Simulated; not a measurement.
# Calculated records

**Cooling Bi6.2O65.6Te28.1 (96 atoms) from the melt by DFT dynamics**

The cell holds 96 atoms: 6 Bi, 63 O and 27 Te. Cell: a = 11.626 Å, b = 11.743 Å, c = 11.744 Å, α = 89.2°, β = 90.0°, γ = 90.1°. 96 atoms (6 Bi, 63 O, 27 Te) packed at random in a cube at 5.85 g/cm^3 and pushed apart as soft spheres, cations and anions kept from their own kind; a start for melting by ab initio MD, not an equilibrated structure. The density is a measured one.; then relaxed.

* method: Kohn-Sham DFT, r2SCAN+D3(BJ), PAW (set soft_2), plane waves (and 1 further level or step)
* program: unnamed code
* settings of one run: cutoff 500 eV, 1×1×1 k-mesh, Fermi-Dirac occupations, smearing width 0.05 eV, threads 32, repeats 1×1×1
* cost: 8 runs, 28 min in all on 1 × NVIDIA GB200 with 32 threads of Arm Neoverse V2, shared host (the runs of this entry)
* notes: One k-point samples the zone, so gaps and level spacings can miss the band edges. The program’s warnings: dispersion damping borrowed and xc potential rough in thin density. Between filled and empty levels lie 1.91 eV (at Γ alone); a semilocal functional narrows such gaps, while the missing spin–orbit coupling widens them for these heavy elements, so the errors pull opposite ways. In a disordered cell it changes from sample to sample, and tail or defect levels can set it.
* mean temperature, second half (liquid at 1350 K): 1321 K
* temperature swing, second half (liquid at 1350 K): 93.87 K
* mean pressure, second half (liquid at 1350 K): 2.961 GPa
* slope of the conserved energy against time, by least squares (liquid at 1350 K): -0.6483 meV/atom/ps
* mean temperature, second half (held at 300 K): 291.8 K
* temperature swing, second half (held at 300 K): 22.7 K
* slope of the conserved energy against time, by least squares (held at 300 K): -0.0351 meV/atom/ps
* energy change in the relaxation (cell and atoms relaxed): -35.55 meV/atom
* r.m.s. displacement (cell and atoms relaxed): 0.185 Å
* largest displacement (cell and atoms relaxed): 0.47 Å
* free energy per atom: -3115.4904 eV/atom
* density: 5.911 g/cm³
* pressure: -0.01945 GPa
* r.m.s. force component: 0.0129 eV/Å
* spacing of highest filled and lowest empty level: 1.909 eV
* wall time of the 8 DFT runs: 28 min

Melting at 1800 K: by the end of the lags followed (0.27 ps), the least mobile element has a mean square displacement of 0.47 Å², too little over such short lags to show that the memory of the start is lost. Liquid at 1350 K: by the end of the lags followed (0.31 ps), the least mobile element has a mean square displacement of 0.43 Å², too little over such short lags to show that the memory of the start is lost.

[Hosts, paths, dates, database ids (printed as entryN), source tags and the programs' standing remarks are cut or masked in the printed files.]
